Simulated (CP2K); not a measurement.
Two runs for the F K edge of fluoroethylene carbonate. Run A: CP2K XAS_TDP, all-electron GAPW, PBEh(45%), aug-cc-pVDZ, TDA, no relativity. Run B differs in one setting.

First lines with a strength over 0.0015. A:

```csv
atom,energy (eV),states,"strength, one atom"
F1 (bonded to C),683.08,1,0.0362
,684.43,1,0.0020
,684.81,1,0.0047
,685.41,1,0.0020
,685.53,1,0.0019
```

B:

```
            atom  energy (eV)  states  strength, one atom
F1 (bonded to C)       662.13       1              0.0059
                       663.91       1              0.0059
                       664.18       1              0.0062
                       665.04       1              0.0027
                       666.05       1              0.0035
```

Question: Which was it: GW2X switched on, the functional, scalar relativity switched on, the basis?

The functional (functional from PBEh(45%) to PBE; the lines alone don't name the new value). A functional moves all lines by electronvolts and changes their spacings and strengths. Against PBEh(45%) in aug-cc-pVDZ, the leading line moves by -20.95 eV, to 662.13 eV; the strength of F1's goes from 0.0362 to 0.0059, so the two may not be the same state. The next line of F1 over the strength cut lies 1.78 eV higher, against 1.35.

Wall times of the underlying runs (CP2K, core-level spectrum, C3H3FO3, 10 atoms, basis aug-cc-pVDZ), all on 2 threads of Arm Neoverse V2, shared host:

| level | wall time |
| --- | --- |
| PBEh(45%), all-electron | 64 s |
| PBE, all-electron | 44 s |

[Banner, clock and machine lines of the logs are left out without a mark of their own.]

[Logs are printed without paths, hosts, clocks, repeated set-up lines and the standing remarks that a program may print on its own settings, such as how far it seeks lower states.]

[Hosts, paths, dates, database ids (printed as entryN), source tags and the programs' standing remarks are cut or masked in the printed files.]
